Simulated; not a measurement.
**Bands, cutoff and cost in G0W0 for ZrS2 (2H monolayer)**

How do accuracy and time trade against each other in G0W0 on ZrS2 (2H monolayer)?

Calculated with an electronic-structure code; G0W0 on PBEsol, plane waves, PAW; PAW set soft_1.

Report form: the programs' logs are mostly left out.

## Step 1: Set-up

The cell holds 3 atoms: 1 Zr and 2 S. Cell: a = 3.525 Å, b = 3.525 Å, c = 29.500 Å, α = 90.0°, β = 90.0°, γ = 120.0°. Vacuum lies along c.

The structure was relaxed with PBEsol. The runs that relaxed it are not among those shown. The Coulomb interaction is cut off across the vacuum.

## Step 2: 101 empty bands, screening to 27 eV

G0W0 replaces the xc potential by the self-energy, built once from these orbitals. Only a window of levels is corrected, while the sums run over the empty bands that the input names. This step takes PAW set soft_1 files.

File input.yaml:

```yaml
crystal:
  lattice:
    - [3.5252198876, 0.0, 0.0]
    - [-1.7626099438, 3.0529299766, 0.0]
    - [0.0, 0.0, 29.5]
  atoms:
    - { symbol: Zr, position: [0.3333333333, 0.6666666667, 0.5] }
    - { symbol: S, position: [0.6666666667, 0.3333333333, 0.5531178447] }
    - { symbol: S, position: [0.6666666667, 0.3333333333, 0.4468821553] }
  periodic: [true, true, false]
kpoints:
  mp_grid: { grid: [6, 6, 1] }
hamiltonian:
  xc: pbesol
  pseudopotentials: { kind: paw, paw: { folder: soft_1 }, xc_functional: pbe }
scf:
  occupations: { method: fixed }
gw:
  n_empty_bands: 101
  ecut_chi: 27.0
  qp_bands: [v2, c2]
  qp_kpoints: band_edges
  screening: { model: contour_deformation }
```

Run with:

```
$ dft run input.yaml --threads 4 --pin off --max-ram 17510MiB --backend cpu --events-out ev --progress --plain --runs-dir out
```

The job ended after 21 s (4 threads of Arm Neoverse V1, shared host; peak memory 0.96 GiB).

This step gave:

```yaml
bands_summed: 113
plane_waves_in_the_screening_matrix: 115
q_points_in_the_mesh: 36
g0w0_gap_on_the_mesh: 2.222 eV
k_of_the_valence_top: 0.1667, 0.1667, 0
k_of_the_conduction_bottom: 0, -0.5, 0
starting_gap_on_the_mesh: 0.9821 eV
z_at_the_valence_top: 0.7188
z_at_the_conduction_bottom: 0.7374
least_direct_g0w0_gap_on_the_computed_points: 2.535 eV
```

The gap on the mesh goes from 0.98 eV to 2.22 eV, a correction of +1.24 eV, though a band edge has moved to another state. The program marks an edge row as in doubt.

## Step 3: 286 empty bands, screening to 54 eV

Bands and screening cutoff are moved together, since each hides the error of the other.

Edit input.yaml of step 2 so:

```diff
@@ -18,4 +18,4 @@
 gw:
-  n_empty_bands: 101
-  ecut_chi: 27.0
+  n_empty_bands: 286
+  ecut_chi: 54.0
   qp_bands: [v2, c2]
```

It took 1.7 min on 4 threads; peak memory 2.4 GiB; 6.6 min of CPU time.

This step gave:

```
bands summed                                 : 298
plane waves in the screening matrix          : 275
q-points in the mesh                         : 36
G0W0 gap on the mesh                         : 2.208 eV
k of the valence top                         : 0.1667, 0.1667, 0
k of the conduction bottom                   : 0, -0.5, 0
starting gap on the mesh                     : 0.9821 eV
Z at the valence top                         : 0.7078
Z at the conduction bottom                   : 0.7290
least direct G0W0 gap on the computed points : 2.489 eV
```

Against the run with 6×6×1 mesh, 101 empty bands, screening to 27 eV, PAW set soft_1 files, the gap moves by −0.014 eV.

## Step 4: 615 empty bands, screening to 90 eV

Edit input.yaml of step 3 so:

```diff
@@ -17,5 +17,6 @@
   occupations: { method: fixed }
+  convergence: { dr2_threshold: 1.0e-10 }
 gw:
-  n_empty_bands: 286
-  ecut_chi: 54.0
+  n_empty_bands: 615
+  ecut_chi: 90.0
   qp_bands: [v2, c2]
```

It took 8.5 min on 4 threads; peak memory 6.8 GiB.

Numbers from this step:

| Item | Value |
| --- | --- |
| bands summed | 627 |
| plane waves in the screening matrix | 627 |
| G0W0 gap on the mesh | 2.285 eV |
| k of the valence top | 0.1667, 0.1667, 0 |
| k of the conduction bottom | 0, -0.5, 0 |
| starting gap on the mesh | 0.9820 eV |
| least direct G0W0 gap on the computed points | 2.559 eV |

Against the run with 6×6×1 mesh, 286 empty bands, screening to 54 eV, PAW set soft_1 files, the gap moves by +0.08 eV.

## Step 5: Changing the k mesh: 3×3×1 mesh, 286 empty bands, screening to 54 eV, PAW set soft_1 files

Only the mesh changes. It samples the long-range screening, which converges on its own terms. Bands and cutoff differ from the step before, so it is read against an earlier run that matches them.

Edit input.yaml of step 4 so:

```diff
@@ -11,3 +11,3 @@
 kpoints:
-  mp_grid: { grid: [6, 6, 1] }
+  mp_grid: { grid: [3, 3, 1] }
 hamiltonian:
@@ -17,6 +17,5 @@
   occupations: { method: fixed }
-  convergence: { dr2_threshold: 1.0e-10 }
 gw:
-  n_empty_bands: 615
-  ecut_chi: 90.0
+  n_empty_bands: 286
+  ecut_chi: 54.0
   qp_bands: [v2, c2]
```

It took 28 s on 4 threads; peak memory 1.8 GiB.

This step gave:

* bands summed: 298
* plane waves in the screening matrix: 275
* G0W0 gap on the mesh: 2.301 eV
* k of the valence top: 0, 0.3333, 0
* k of the conduction bottom: 0, 0.3333, 0
* starting gap on the mesh: 1.243 eV
* least direct G0W0 gap on the computed points: 2.301 eV

Against the run with 6×6×1 mesh, 286 empty bands, screening to 54 eV, PAW set soft_1 files, the gap moves by +0.09 eV, while the start moved by +0.26 eV. A band edge is found at another k point on this mesh.

## Step 6: Changing the k mesh: 9×9×1 mesh, 286 empty bands, screening to 54 eV, PAW set soft_1 files

Edit input.yaml of step 5 so:

```diff
@@ -11,3 +11,3 @@
 kpoints:
-  mp_grid: { grid: [3, 3, 1] }
+  mp_grid: { grid: [9, 9, 1] }
 hamiltonian:
```

Elapsed: 5.6 min, on 4 threads; peak memory 2.3 GiB; 22 min of CPU time.

This step gave:

- bands summed: 298
- plane waves in the screening matrix: 275
- G0W0 gap on the mesh: 2.181 eV
- k of the valence top: 0.1111, 0.1111, 0
- k of the conduction bottom: 0, 0.4444, 0
- starting gap on the mesh: 0.9326 eV
- least direct G0W0 gap on the computed points: 2.535 eV

Against the run with 3×3×1 mesh, 286 empty bands, screening to 54 eV, PAW set soft_1 files, the gap moves by −0.12 eV, while the start moved by −0.31 eV. A band edge is found at another k point on this mesh.

## Step 7: The runs together

Times are wall times on 4 threads of Arm Neoverse V1, shared host, good to a factor of about two.

| mesh | files | frequency | bands summed | cutoff (eV) | start (eV) | G0W0 (eV) | time | host memory (GiB) |
| --- | --- | --- | --- | --- | --- | --- | --- | --- |
| 6×6×1 | PAW set soft_1 | contour deformation | 113 | 27 | 0.982 | 2.222 | 21 s | 0.96 |
| 6×6×1 | PAW set soft_1 | contour deformation | 298 | 54 | 0.982 | 2.208 | 1.7 min | 2.4 |
| 6×6×1 | PAW set soft_1 | contour deformation | 627 | 90 | 0.982 | 2.285 | 8.5 min | 6.8 |
| 3×3×1 | PAW set soft_1 | contour deformation | 298 | 54 | 1.243 | 2.301 | 28 s | 1.8 |
| 9×9×1 | PAW set soft_1 | contour deformation | 298 | 54 | 0.933 | 2.181 | 5.6 min | 2.3 |

The parts of the quasiparticle energy at the two band edges (eV; QP = start + Σx + Σc − Vxc):

| run | edge | start | Σx | Σc | Vxc | Z | QP |
| --- | --- | --- | --- | --- | --- | --- | --- |
| 113 bands | valence top | -6.90 | -17.91 | 2.52 | -15.23 | 0.72 | -7.06 |
| 113 bands | conduction bottom | -5.87 | -9.50 | -3.35 | -13.88 | 0.74 | -4.84 |
| 298 bands | valence top | -6.90 | -17.91 | 2.26 | -15.23 | 0.71 | -7.32 |
| 298 bands | conduction bottom | -5.87 | -9.50 | -3.62 | -13.88 | 0.73 | -5.11 |
| 627 bands | valence top | -6.90 | -17.91 | 2.04 | -15.23 | 0.70 | -7.54 |
| 627 bands | conduction bottom | -5.88 | -9.50 | -3.76 | -13.88 | 0.73 | -5.25 |

 Where G0W0 reorders the edges (113 bands, 298 bands and 627 bands), the two states listed lie further apart at the start than the starting gap.

## Step 8: Results

- 113 bands, 27 eV: 2.222 eV
- 298 bands, 54 eV: 2.208 eV
- 627 bands, 90 eV: 2.285 eV
- mesh and start: 6×6×1, PBEsol

What this shows: From 113 to 627 bands the gap moves by +0.06 eV while the time grows 24-fold. Σc changes by −0.48 eV at the valence top and −0.41 eV at the conduction bottom, so the levels themselves move more than the gap between them. The gap turns back along the series, so no limit is drawn from it. On the 3×3×1 mesh in place of 6×6×1 the gap differs by +0.09 eV, of which +0.26 eV is already in the start. On the 9×9×1 mesh in place of 6×6×1 the gap differs by −0.03 eV, of which −0.05 eV is already in the start. The 6×6×1 mesh misses a band edge: over a band path and its finer mesh (run apart) the PBEsol gap is 0.90 eV, so the G0W0 gap over the zone may lie about 0.08 eV below its value on the mesh. The mesh in the plane is coarse for a sheet; gap and any exciton binding can still move on denser ones. The many-body steps are scalar-relativistic: spin-orbit coupling is not in them.

[Paths, hosts, dates, memory and timing lines, banners, echoed tables and standing remarks are left out of the program output.]

[Logs are printed without paths, hosts, clocks, repeated set-up lines and the standing remarks that a program may print on its own settings, such as how far it seeks lower states.]

[Runs of the session that timed out or met a known fault of the program may be left out.]

[Cells called generated may have been cut or substituted from an entry of the Crystallography Open Database or the Materials Project.]

[Hosts, paths, dates, database ids (printed as entryN), source tags and the programs' standing remarks are cut or masked in the printed files.]
